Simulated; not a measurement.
# Quasiparticle gap of Si2MoN4 (MoSi2N4-type monolayer), part 2 of 2

Aim: the quasiparticle gap of Si2MoN4 (MoSi2N4-type monolayer), starting from PBEsol.

PBEsol, then G0W0 on it, plane waves, PAW. Known limits of the many-body steps: finite bands, screening cutoff and k mesh; no spin-orbit coupling in G0W0; screening cutoff under 40 eV in some runs; crude mesh.

So far. Step 2 (The PBEsol band structure): Over mesh and path the gap is 1.728 eV, from k = Γ to k = (0.333, 0.333, 0.000). The least direct gap found is 2.100 eV, at k = (0.333, 0.333, 0.000). The program's warnings for this run: xc potential rough in thin density. Step 3 (The quasiparticle correction): Over 9 of 12 irreducible mesh points the G0W0 gap is 2.654 eV, from k = Γ to k = (0.333, 0.333, 0.000). The PBEsol gap of this run on the mesh is 1.728 eV.

In doubt: masses and optical values from hybrid runs of this build are listed as unsure (in some of the runs), which bears on the screening that GW takes from such a start.

### 4. Spin-orbit coupling

This run has two-component orbitals with spin-orbit coupling.

This step: DFT, PBEsol with spin-orbit coupling, plane waves, PAW.

Input file input.yaml:

```yaml
crystal:
  lattice:
    - [2.8898995582, 0.0, 0.0]
    - [-1.4449497791, 2.5027264318, 0.0]
    - [0.0, 0.0, 37.1]
  atoms:
    - { symbol: Mo, position: [0.0, 0.0, 0.5] }
    - { symbol: "N", position: [0.3333333333, 0.6666666667, 0.5332982287] }
    - { symbol: "N", position: [0.3333333333, 0.6666666667, 0.4667017713] }
    - { symbol: Si, position: [0.3333333333, 0.6666666667, 0.5802011075] }
    - { symbol: Si, position: [0.3333333333, 0.6666666667, 0.4197988925] }
    - { symbol: "N", position: [0.6666666667, 0.3333333333, 0.5939103712] }
    - { symbol: "N", position: [0.6666666667, 0.3333333333, 0.4060896288] }
  periodic: [true, true, false]
kpoints:
  mp_grid: { grid: [9, 9, 1] }
  band_path:
    path:
      - [0, 0, 0]
      - [0.5, 0, 0]
      - [0.3333333333333, 0.3333333333333, 0]
      - [0, 0, 0]
    npoints: 10
hamiltonian:
  xc: pbesol
scf:
  occupations: { method: fixed }
  n_extra_bands: 12
magnetization:
  noncollinear: true
  spin_orbit: true
output:
  eigenvalues: true
  write_density: true
  write_potential: true
  elf: true
  volumetric_format: npy
```

Started as:

```bash
$ dft run input.yaml --threads 3 --pin off --max-ram 92160MiB --backend cuda --events-out ev --progress --plain --runs-dir out --devices 1 --max-vram 13GiB
```

Numbers of over 12 decimals in the logs are rounded to 6 here.

Log:

```text
[...]
GPUs: using 1 of 1 available (devices: 1).
[...]
non-collinear run that drives no moment, with spin-orbit: no starting moment large enough to seed its density (crystal.atoms[].spin), no starting occupations that ask for one, no magnetisation constraint and no magnetic field, so the semilocal B_xc is pinned to zero
[...]
GPU FFT provider: cuFFT
GPU libraries: cuBLAS 13.8.2, cuFFT 12.4.0, cuSOLVER 12.3.4
Crystal: 7 atoms, lattice volume = 268.330 Å³
Basis set: ecut = 420 eV, 5259 PW (Γ)
Bands: 54, of which v1, the nominal top of the filled ones, is band 42 counted from 1 (41 counted from 0)
Symmetry: 12 space group operations + 12 with time reversal
[...]
k-points: 12 of 81 (time reversal used)
Projection manifold: j_resolved (fully-relativistic pseudo-atomic orbitals)
[...]
GPU buffer pool allocated for 100000 grid points (all kernels)
[...]
SCF iter   1: F=—  HF=-7672.212792 eV  |F-HF|=—  |Δ(HF+E_count)|=         —  Δρ=1.03e-1  dr2=3.38e1  dr2_m=0.00e0 (ungated)  ethr=3.10e-3  |M|=0.00e0 ∫|m|=0.00e0 μB  |m|>n=0.0e0 m-floor=0.0e0 τ_xc=0.0e0  β_m=0.30  ⟨swp⟩=8.0  Hψ=4558  notcnv=0  defer=93
[...]
spin=Noncollinear: Resta preconditioning applied to the charge; magnetization (m_x, m_y, m_z) channels mix plain (no charge-response kernel on spin).
SCF iter   2: F=—  HF=-7663.844015 eV  |F-HF|=—  |Δ(HF+E_count)|=    8.37e0  Δρ=3.29e-2  dr2=2.84e0  dr2_m=0.00e0 (ungated)  ethr=3.10e-3  |M|=0.00e0 ∫|m|=0.00e0 μB  |m|>n=0.0e0 m-floor=0.0e0 τ_xc=0.0e0  β_m=0.33  ⟨swp⟩=6.3  Hψ=2333  notcnv=0  defer=93
[...]
SCF iter  11: F=-7663.047066 eV  HF=-7663.047066 eV  |F-HF|=2.04e-8  |Δ(HF+E_count)|=   7.04e-9  Δρ=2.16e-6  dr2=2.34e-8  dr2_m=0.00e0 (ungated)  ethr=2.38e-10  |M|=0.00e0 ∫|m|=0.00e0 μB  |m|>n=0.0e0 m-floor=0.0e0 τ_xc=0.0e0  ⟨swp⟩=25.4  Hψ=4627  notcnv=0
SCF 1 converged in 11 iterations: F = -7663.047066 eV  dr2 = 2.34e-8
[...]
SCF converged after 11 iterations
Magnetization: |M| = 0.0000 μB,  M = (+0.0000, +0.0000, +0.0000) μB
Absolute magnetization: 0.0000 μB (∫|m|)
  site 0: m = (+0.0000, +0.0000, +0.0000) μB, |m| = 0.0000 μB  (R = 0.86 Å)
  site 1: m = (+0.0000, +0.0000, +0.0000) μB, |m| = 0.0000 μB  (R = 0.72 Å)
  site 2: m = (+0.0000, +0.0000, +0.0000) μB, |m| = 0.0000 μB  (R = 0.72 Å)
  site 3: m = (+0.0000, +0.0000, +0.0000) μB, |m| = 0.0000 μB  (R = 0.72 Å)
  site 4: m = (+0.0000, +0.0000, +0.0000) μB, |m| = 0.0000 μB  (R = 0.72 Å)
  site 5: m = (+0.0000, +0.0000, +0.0000) μB, |m| = 0.0000 μB  (R = 0.72 Å)
  site 6: m = (+0.0000, +0.0000, +0.0000) μB, |m| = 0.0000 μB  (R = 0.72 Å)
Free energy (F): -7663.047066 eV
[...]
Internal energy: -7663.047066 eV  (E = F + TS)
E sigma→0 (E₀):  -7663.047066 eV
Fermi energy:    -5.384330 eV
[...]
--- Band table (eV; the first three rows and the last of 12) ---
  k-point 0: bands = [... 38 lower, -7.7598, -7.7598, -5.3843, -5.3843, -2.6070, -2.6070, -2.5163, -2.5163, ... 8 higher]
  k-point 1: bands = [... 38 lower, -7.5594, -7.5594, -5.6478, -5.6478, -2.7523, -2.7523, -2.5928, -2.5928, ... 8 higher]
  k-point 2: bands = [... 38 lower, -7.6880, -7.6880, -6.3892, -6.3892, -2.7004, -2.7004, -2.6142, -2.6142, ... 8 higher]
  k-point 11: bands = [... 38 lower, -7.6815, -7.6515, -5.8198, -5.6911, -3.6588, -3.6560, -1.3488, -1.1651, ... 8 higher]
```

Elapsed: 9.7 s, on 1 × NVIDIA H100 80GB HBM3 (shared by 6 runs) with 3 threads of AMD EPYC 7R13 (Zen 3), shared host; peak memory 1.4 GiB; 17 s of CPU time.

Numbers from this step:

- filled bands: 42
- gap: 1.726 eV
- valence top at: Γ
- conduction bottom at: K
- least direct gap: 2.032 eV
- cell height: 37.1 Å
- thickness between outer atoms: 6.968 Å
- ionisation potential (top face): 5.384 eV
- electron affinity (top face): 3.659 eV

Over mesh and path the gap is 1.726 eV, from k = Γ to k = (0.333, 0.333, 0.000). The least direct gap found is 2.032 eV, at k = (0.333, 0.333, 0.000). PBEsol+SOC against PBEsol: 1.726 − 1.728 = −0.002 eV, with the same mesh, set of files (read in its fully relativistic form for the spin-orbit run) and cutoff, and both edges at the same k points. The program's warnings for this run: xc potential rough in thin density.

### 5. The runs together

Each gap is the least one over the points named; times are wall times on shared hosts, not benchmarks. A G0W0 time includes the run's own self-consistent start. Rows marked * are further runs, not shown as steps, whose inputs differ from the G0W0 step on the same start in the columns given; solver thresholds can differ too.

```csv
level,mesh,"files, cutoff","bands summed, screening",points,gap (eV),valence top,conduction bottom,least direct gap (eV),time
PBEsol,9×9×1,"soft_2 PAW, 420 eV",-,mesh and path,1.728,Γ,"(0.333, 0.333, 0.000)",2.100,11 s
PBEsol+SOC,9×9×1,"soft_2 PAW, 420 eV",-,mesh and path,1.726,Γ,"(0.333, 0.333, 0.000)",2.032,9.7 s
G0W0@PBEsol*,9×9×1,"soft_2 PAW, 420 eV","136, 33 eV",9 of 12 irreducible mesh points,2.698,Γ,"(0.333, 0.333, 0.000)",2.972,20 s
G0W0@PBEsol*,9×9×1,"soft_2 PAW, 420 eV","347, 66 eV",9 of 12 irreducible mesh points,2.634,Γ,"(0.333, 0.333, 0.000)",2.946,46 s
G0W0@PBEsol,9×9×1,"soft_2 PAW, 420 eV","723, 110 eV",9 of 12 irreducible mesh points,2.654,Γ,"(0.333, 0.333, 0.000)",2.984,2.6 min
G0W0@PBEsol*,9×9×1,"soft_2 PAW, 420 eV","1312, 165 eV",9 of 12 irreducible mesh points,2.673,Γ,"(0.333, 0.333, 0.000)",3.009,6.1 min
G0W0@PBEsol*,12×12×1,"soft_2 PAW, 420 eV","347, 66 eV",12 of 19 irreducible mesh points,2.635,Γ,"(0.333, 0.333, 0.000)",2.943,2.2 min
G0W0@PBEsol*,3×3×1,"soft_2 PAW, 420 eV","347, 66 eV",all 3 irreducible mesh points,2.324,Γ,"(0.333, 0.333, 0.000)",2.670,9 s
G0W0@PBEsol*,6×6×1,"soft_2 PAW, 420 eV","347, 66 eV",6 of 7 irreducible mesh points,2.617,Γ,"(0.333, 0.333, 0.000)",2.937,14 s
```

### 6. Results

| Item | Value |
| --- | --- |
| PBEsol gap over mesh and path | 1.728 eV, from k = Γ to k = (0.333, 0.333, 0.000) |
| G0W0@PBEsol gap over 9 of 12 irreducible mesh points | 2.654 eV, from k = Γ to k = (0.333, 0.333, 0.000) |
| PBEsol+SOC gap over mesh and path | 1.726 eV |
| estimated limit in bands and cutoff, on this mesh | 2.696 eV |
| GW settings | 9×9×1 mesh, 702 empty bands, screening to 110 eV |
| known limits | finite bands, screening cutoff and k mesh; no spin-orbit coupling in G0W0; screening cutoff under 40 eV in some runs; crude mesh |

In words: Over 9 of 12 irreducible mesh points the G0W0 gap is 2.654 eV, from k = Γ to k = (0.333, 0.333, 0.000). The PBEsol gap of this run on the mesh is 1.728 eV. The two states that bound the G0W0 gap lie that far apart at the start, so the correction of the gap is 2.654 − 1.728 = +0.926 eV. The valence state moves by −5.471 − (−5.385) = −0.086 eV and the conduction state by −2.817 − (−3.656) = +0.839 eV, on the run's own scale; with 136 bands the edge states move by +0.569 and +1.539 eV, so the split between the edges depends on the bands and cutoff. Both edges that PBEsol shows over mesh and path lie at k points where levels were corrected. Levels at other points were not corrected, so a lower G0W0 gap elsewhere in the zone is not ruled out. From 136 bands and 33 eV to 1312 bands and 165 eV the gap moves by 2.673 − 2.698 = −0.025 eV (rung by rung 2.698, 2.634, 2.654, 2.673 eV); bands and screening cutoff rise together, so their parts are not told apart. A line in one over the bands through the two highest rungs gives 2.673 + (2.673 − 2.654) × 723 / (1312 − 723) = 2.696 eV, and through the pair below 2.654 + (2.654 − 2.634) × 347 / (723 − 347) = 2.672 eV. The two agree within 0.03 eV and the same two states bound the gap in each rung, so 2.696 eV is taken as an estimate of the limit on this mesh. With the 12×12×1 mesh in place of the 9×9×1 mesh and all else as in the G0W0@PBEsol row with 347 bands, the gap differs by 2.635 − 2.634 = +0.001 eV, and that of the start by 1.728 − 1.728 = +0.000 eV. With the 3×3×1 mesh in place of the 9×9×1 mesh and all else as in the G0W0@PBEsol row with 347 bands, the gap differs by 2.324 − 2.634 = −0.310 eV, and that of the start by 1.721 − 1.728 = −0.007 eV. With the 6×6×1 mesh in place of the 9×9×1 mesh and all else as in the G0W0@PBEsol row with 347 bands, the gap differs by 2.617 − 2.634 = −0.017 eV, and that of the start by 1.728 − 1.728 = +0.000 eV. G0W0 on other starts in this series, not shown as steps and not all at these settings: 2.834 eV on HSE06 (9×9×1, soft_2 PAW, 347 bands, 66 eV). PBEsol+SOC against PBEsol: 1.726 − 1.728 = −0.002 eV, with the same mesh, set of files (read in its fully relativistic form for the spin-orbit run) and cutoff, and both edges at the same k points. What spin-orbit coupling does to the G0W0 levels was not computed, so no sum with the G0W0 gap is formed. For the further run with 347 bands on the 12×12×1 mesh, the program warns: eigensolver not converged. For the further run with 347 bands on the 6×6×1 mesh, the program warns: eigensolver not converged. The G0W0 runs are scalar-relativistic. G0W0 is shown with one set of atomic data (soft_2 PAW), so the error from the files is not known here. A screening cutoff under 40 eV is crude: G0W0@PBEsol with 136 bands at 33 eV. The 3×3×1 mesh is crude for this cell: the images of its supercell lie only 9 Å apart.

[Paths, hosts, dates, memory and timing lines, banners, echoed tables and standing remarks are left out of the program output.]

[Logs are printed without paths, hosts, clocks, repeated set-up lines and the standing remarks that a program may print on its own settings, such as how far it seeks lower states.]

[Runs of the session that timed out or met a known fault of the program may be left out.]

[Cells called generated may have been cut or substituted from an entry of the Crystallography Open Database or the Materials Project.]

[Hosts, paths, dates, database ids (printed as entryN), source tags and the programs' standing remarks are cut or masked in the printed files.]
